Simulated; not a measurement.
**1T-GeSe2 monolayer in a perpendicular field**

Aim: how the 1T-GeSe2 monolayer screens a field along its normal, and what the field does to its bands. A positive field points along +c.

Main program and level: unnamed code; plane-wave DFT, PBE-D3(BJ), built-in PAW.

Most raw output is cut from this account.

### 1. The starting structure

The cell holds 3 atoms: 2 Se and 1 Ge. Cell: a = 3.289 Å, b = 3.289 Å, c = 36.196 Å, α = 90.0°, β = 90.0°, γ = 120.0°. Vacuum lies along c.

### 2. Relaxation

The starting cell is a guess, so the in-plane lattice and the atoms are relaxed first, with the slab cut off from its images along the normal.

Input file input.yaml:

```yaml
crystal:
  lattice:
    - [3.28874, 0.0, 0.0]
    - [-1.64437, 2.8481323864, 0.0]
    - [0.0, 0.0, 36.1959427854]
  atoms:
    - { symbol: Se, position: [0.6666666667, 0.3333333333, 0.4641404176] }
    - { symbol: Ge, position: [0.0, 0.0, 0.5] }
    - { symbol: Se, position: [0.3333333333, 0.6666666667, 0.5358595824] }
  periodic: [true, true, false]
kpoints:
  mp_grid: { grid: [12, 12, 1] }
hamiltonian:
  xc: pbe
  dispersion: d3bj
scf:
  occupations: { method: fermi_dirac, width: 0.05 }
  convergence: { dr2_threshold: 1.0e-09 }
relax:
  f_tol: 0.004
  max_steps: 90
  cell: {}
output:
  write_potential: true
  write_density: true
  volumetric_format: npy
```

Started as:

```
dft run input.yaml --threads 2 --pin off --max-ram 3072MiB --backend cpu --events-out ev --progress --plain --runs-dir out
```

Elapsed: 93 s, on 2 threads of Intel Xeon at 2.70GHz, shared host; peak memory 0.7 GiB.

Relaxation path:

```tsv
step	energy less that of the first step (eV)	largest force component (eV/Å)	volume (Å³)
1	0.0000	5.5677	339.04
2	-1.5463	1.4063	346.92
3	-2.0145	0.6140	381.16
4	-2.0937	0.1513	397.31
5	-2.0988	0.0198	402.21
6	-2.0988	0.0091	402.57
7	-2.0988	0.0008	402.72
8*	-2.1026	0.0021	402.72
9	-2.1027	0.0002	403.41
10*	-2.1027	0.0002	403.41
```

Relaxation steps marked * repeat the geometry before them on a plane-wave basis chosen anew for their cell, so energy and pressure can jump there.

The run keeps the 12 symmetry operations that it works with, so distortions that break them were not tested.

```tsv
cell as run	before	after	change
a (Å)	3.289	3.587	+9.1 %
b (Å)	3.289	3.587	+9.1 %
```

The atoms that moved most (Å, along periodic axes as changes of fractional coordinates times the final cell, across vacuum about the mean position):

```tsv
atom	dx	dy	dz	length
Se3	0.000	0.000	0.222	0.222
Se1	0.000	0.000	-0.222	0.222
```

Final coordinates:

```xyz
3
Lattice="3.5874 0.0000 0.0000 -1.7937 3.1068 0.0000 0.0000 0.0000 36.1959" Properties=species:S:1:pos:R:3
Se    1.7937    1.0356   16.5779
Ge    0.0000    0.0000   18.0980
Se    0.0000    2.0712   19.6180
```

Numbers from this step:

* energy at zero smearing: -15234.2714 eV

The lattice constant a goes from 3.289 to 3.587 Å.

### 3. Atoms held, field 0, start network

A sawtooth potential applies the field, turning back in the middle of the vacuum. With the dipole correction the typed value is the field outside the slab. The induced dipole is small, so the SCF threshold is tight.

The cell differs from the one that the last finished run ended in (c 36.196 → 21.040 Å).

Input file input.yaml:

```yaml
crystal:
  lattice:
    - [3.5873738086, 0.0, 0.0]
    - [-1.7936869043, 3.1067568512, 0.0]
    - [0.0, 0.0, 21.0400520234]
  atoms:
    - { symbol: Se, position: [0.6666666667, 0.3333333333, 0.4277555963] }
    - { symbol: Ge, position: [0.0, 0.0, 0.5] }
    - { symbol: Se, position: [0.3333333333, 0.6666666667, 0.5722444037] }
kpoints:
  mp_grid: { grid: [18, 18, 1] }
  band_path:
    path: [[0, 0, 0], [0.5, 0, 0], [0.33333333, 0.33333333, 0], [0, 0, 0]]
    npoints: 16
hamiltonian:
  xc: pbe
  dispersion: d3bj
scf:
  occupations: { method: fermi_dirac, width: 0.02585 }
  convergence: { dr2_threshold: 1.0e-10 }
efield:
  axis: 3
  dipole_correction: true
  ramp_position: 0.97
  ramp_width: 0.06
  amplitude: 0
output:
  dos: { projected: true, e_range: [-6, 5] }
  write_potential: true
  write_density: true
  volumetric_format: npy
  elf: true
```

Run time: 24 s. Hardware: 2 threads; peak memory 0.61 GiB.

This step gave:

| Quantity | Value |
| --- | --- |
| energy at zero smearing | -15234.2708 eV |
| work function, upper face | 5.525 eV |
| dipole along the normal | 1.42e-7 e·Å |

Running mean over a fixed 2.8 Å (it still follows the layers) of the planar mean; the ramp of the sawtooth is left out. Electron's electrostatic potential energy less the Fermi level against z:

```tsv
z (Å)	electron's electrostatic potential energy less the Fermi level (eV)
3.0	5.53
3.5	5.53
4.0	5.52
4.5	5.52
5.0	5.52
5.5	5.51
6.0	5.48
6.5	5.31
7.0	4.60
7.5	3.19
8.0	1.57
8.5	-0.196
9.0	-2.21
9.5	-4.17
10.0	-4.97
10.5	-5.15
11.0	-5.00
11.5	-4.27
12.0	-2.39
12.5	-0.345
13.0	1.44
13.5	3.07
14.0	4.51
14.5	5.29
15.0	5.47
15.5	5.51
16.0	5.52
16.5	5.52
17.0	5.52
17.5	5.53
18.0	5.53
```

The density of states has structure finer than the step of the table below, so its rows give means over 0.2 eV, whole bins alone (the curve runs from -6 to 1.99 eV). Peaks (eV: height): -4.79: 2.56, -2.97: 4.88, -1.70: 4.39, -1.62: 4.17, -1.23: 9.54, -0.73: 3.97, 1.11: 3.43.

The density of states by energy, zero at the Fermi level; means over each step:

```tsv
energy (eV)	density of states (states/eV a cell)
-5.6	0
-5.4	0.253
-5.2	1.24
-5.0	1.46
-4.8	1.94
-4.6	1.02
-4.4	1.01
-4.2	1.09
-4.0	1.22
-3.8	1.44
-3.6	1.54
-3.4	1.68
-3.2	2.11
-3.0	3.43
-2.8	2.08
-2.6	1.53
-2.4	1.23
-2.2	1.04
-2.0	0.963
-1.8	1.93
-1.6	2.84
-1.4	2.40
-1.2	5.10
-1.0	2.18
-0.8	3.14
-0.6	2.44
-0.4	1.47
-0.2	1.24
0.0	0.918
0.2	0.559
0.4	0.580
0.6	0.672
0.8	0.784
1.0	1.16
1.2	1.83
1.4	1.12
1.6	1.04
1.8	1.00
```

Projected DOS per atom over height of the atomic layer and energy from the Fermi level. Layers: Se Ge Se from below.

Ten even steps from '_' (0.00 states/eV) to '@' (1.72 states/eV), each cell a mean:
```
::::::
::::::
--::--
......
......
::__::
==__==
%%__%%
@@..@@
##..##
==..==
::..::
--::--
++==++
==--==
--::--
::::::
......
::--::
::::::
______
______
```
Columns: height of the atomic layer (Å) from 9 to 12.0; rows upwards: energy from the Fermi level (eV) from -5.96 to 1.96.

Electronic bands along the path, in eV, zero at the Fermi level:

```tsv
point	band 20	band 21	band 22	band 23	band 24	band 25	band 26	band 27
Γ	-0.57	-0.57	-0.12	-0.12	1.24	3.25	4.12	4.12
halfway	-2.49	-1.96	-1.31	-0.17	1.25	4.04	5.12	5.27
M	-2.94	-2.71	-1.24	-0.54	-0.07	3.96	4.95	5.26
halfway	-3.83	-3.21	-1.31	-1.17	0.92	4.80	5.06	5.42
K	-4.47	-4.15	-1.30	-1.30	1.10	5.02	5.02	6.09
halfway	-3.56	-1.96	-1.34	-0.79	1.77	4.26	5.05	5.47
Γ	-0.57	-0.57	-0.12	-0.12	1.24	3.25	4.12	4.12
```

ELF in the ca plane at fractional y = 0.000, with atoms of Ge within 0.2 Å of it. It is the smooth field of the valence electrons, not physical close to the nuclei.

Ten even steps from '0' (0.00) to '9' (0.74), each cell a mean:
```
00000000000000000000234201342100000000000000
00000000000000000123455434554321100000000000
00000000000000012567777544677775310000000000
00000000000000025899987423689998631000000000
00000000000000125899987312589999741000000000
00000000000000014689987534688987521000000000
00000000000000001245666544566553200000000000
00000000000000000011244312443210000000000000
00000000000000000000134110342000000000000000
```
Columns run along c (16.0 Å, from fractional 0.08 to 0.84 of the cell), rows up along a (3.6 Å). Atoms in or near the plane, at fractional coordinates: Ge at (0.50, 0.00).

Electrostatic potential energy in the ca plane at fractional y = 0.000, with atoms of Ge within 0.2 Å of it. With pseudopotentials it is smooth inside the atoms' cores, unlike the true potential.

Ten even steps from '0' (-29 eV) to '9' (4 eV), each cell a mean:
```
99999999999999999999973000168999999999999999
99999999999999999999886201478999999999999999
99999999999999999998888767788899999999999999
99999999999999999987778888877789999999999999
99999999999999999987678898876689999999999999
99999999999999999998778888887789999999999999
99999999999999999999887534688899999999999999
99999999999999999999974000268999999999999999
99999999999999999999972000058999999999999999
```
Columns run along c (16.0 Å, from fractional 0.08 to 0.84 of the cell; values clipped at the 3rd and 97th percentile), rows up along a (3.6 Å). Atoms in or near the plane, at fractional coordinates: Ge at (0.50, 0.00).

Valence density in the ca plane at fractional y = 0.000, with atoms of Ge within 0.2 Å of it. It is the smooth field of the valence electrons, not physical close to the nuclei.

Ten steps, logarithmic in the rise over the least value, from '0' (0 e/Å³) to '9' (39 e/Å³), each cell a mean:
```
00000000000000000000002587310000000000000000
00000000000000000000011232110000000000000000
00000000000000000000111111111000000000000000
00000000000000000001111000111110000000000000
00000000000000000001111000011110000000000000
00000000000000000001111000111100000000000000
00000000000000000000011111110000000000000000
00000000000000000000001354210000000000000000
00000000000000000000002698310000000000000000
```
Columns run along c (16.0 Å, from fractional 0.08 to 0.84 of the cell), rows up along a (3.6 Å). Atoms in or near the plane, at fractional coordinates: Ge at (0.50, 0.00).

The work function of the upper face is 5.53 eV.

### 4. Single point, field 0.1 V/Å

input.yaml: that of step 3 with these lines changed.

```diff
@@ -23,7 +23,6 @@
   dipole_correction: true
-  ramp_position: 0.97
-  ramp_width: 0.06
-  amplitude: 0
+  ramp_position: 0.9477
+  ramp_width: 0.1046
+  amplitude: 0.1
 output:
-  dos: { projected: true, e_range: [-6, 5] }
   write_potential: true
@@ -31,2 +30 @@
   volumetric_format: npy
-  elf: true
```

Run time: 25 s. Hardware: 2 threads; peak memory 0.6 GiB; 49 s of CPU time.

The dipole is 0.0326 e·Å.

### 5. Single point, field -0.1 V/Å

input.yaml: that of step 4 with these lines changed.

```diff
@@ -25,3 +25,3 @@
   ramp_width: 0.1046
-  amplitude: 0.1
+  amplitude: -0.1
 output:
```

Run time: 26 s. Hardware: 2 threads; peak memory 0.6 GiB; 51 s of CPU time.

The dipole is -0.0326 e·Å.

### 6. Response, atoms held

This step: plane-wave DFT, PBE-D3(BJ), built-in PAW; response to a field along the normal, atoms held.

The dipoles give the slope, and the difference of two potentials shows where the field is screened.

Numbers from this step:

```
equivalent conductor thickness p/(ε₀AE) : 5.287 Å
distance between the outer atoms        : 3.040 Å
```

Table of dipole of the cell by applied field:

```tsv
applied field (V/Å)	dipole of the cell (e·Å)
-0.1000	-0.0326
0.0000	1.4e-7
0.1000	0.0326
```

Local field over the applied field, running mean. From the potentials at -0.1 and 0.1 V/Å; running mean over 2.5 Å. Table of local field over applied field by z:

z (Å), local field over applied field and a bar:
```
      4.5      0.999 ##############################
      5.0      0.996 ##############################
      5.5      0.987 ##############################
      6.0      0.963 #############################
      6.5      0.905 ###########################
      7.0      0.792 ########################
      7.5      0.630 ###################
      8.0      0.450 #############
      8.5      0.272 ########
      9.0      0.136 ###
      9.5      0.068 #
     10.0      0.040 
     10.5      0.027 
     11.0      0.039 
     11.5      0.065 #
     12.0      0.128 ###
     12.5      0.259 #######
     13.0      0.435 #############
     13.5      0.616 ##################
     14.0      0.780 #######################
     14.5      0.898 ###########################
     15.0      0.960 #############################
     15.5      0.986 ##############################
     16.0      0.995 ##############################
     16.5      0.998 ##############################
```

Electrons, planar mean, per unit field. Table of induced electron density by z:

```tsv
z (Å)	induced electron density (e/Å³ per V/Å)
4.09	2.1e-6
4.38	4.3e-6
4.82	1.2e-5
5.11	2.4e-5
5.55	6.5e-5
5.84	1.2e-4
6.14	2.3e-4
6.58	5.5e-4
6.87	9.5e-4
7.16	0.00158
7.60	0.00290
7.89	0.00356
8.33	0.00263
8.62	0.00142
8.91	9.7e-4
9.35	7.3e-4
9.64	-6.7e-5
9.94	-0.00112
10.37	-4.4e-4
10.67	4.4e-4
11.10	0.00112
11.40	6.7e-5
11.69	-7.3e-4
12.13	-9.7e-4
12.42	-0.00142
12.71	-0.00263
13.15	-0.00356
13.44	-0.00290
13.88	-0.00158
14.17	-9.5e-4
14.46	-5.5e-4
14.90	-2.3e-4
15.20	-1.2e-4
15.49	-6.5e-5
15.93	-2.4e-5
16.22	-1.2e-5
16.66	-4.3e-6
16.95	-2.1e-6
```

By hand: between -0.1 and 0.1 V/Å the dipole changes by 0.06513 e·Å, a slope of 0.3257 e·Å²/V. A perfect conductor of thickness t has p = ε₀AEt, so t = 180.95 × 0.3257 / 11.145 = 5.29 Å (e/ε₀ = 180.95 V·Å, A in Å²).

The induced dipole is that of a conductor 5.29 Å thick.

### 7. Summary of results

```
gap without field                          : none
work function, upper face                  : 5.53 eV
equivalent conductor thickness, atoms held : 5.29 Å
```

What this shows: The induced dipole equals that of a perfect conductor 5.29 Å thick, while the outer atoms lie 3.04 Å apart. There is no gap over 0.03 eV, with or without the field. Spin-orbit coupling is left out.

[Logs are printed without paths, hosts, clocks, repeated set-up lines and the standing remarks that a program may print on its own settings, such as how far it seeks lower states.]

[Hosts, paths, dates, database ids (printed as entryN), source tags and the programs' standing remarks are cut or masked in the printed files.]

[Maps of the electrostatic potential energy from the program leave out the sawtooth potential of an applied field or a dipole correction, so their vacuum need not be flat; planar profiles and work functions include it.]

[The density of states shown here was stored with 400 of the rows of the run's finer table, so its peaks can read low, often by over a quarter, or be missed, and its means over a window can be off by a tenth or more.]
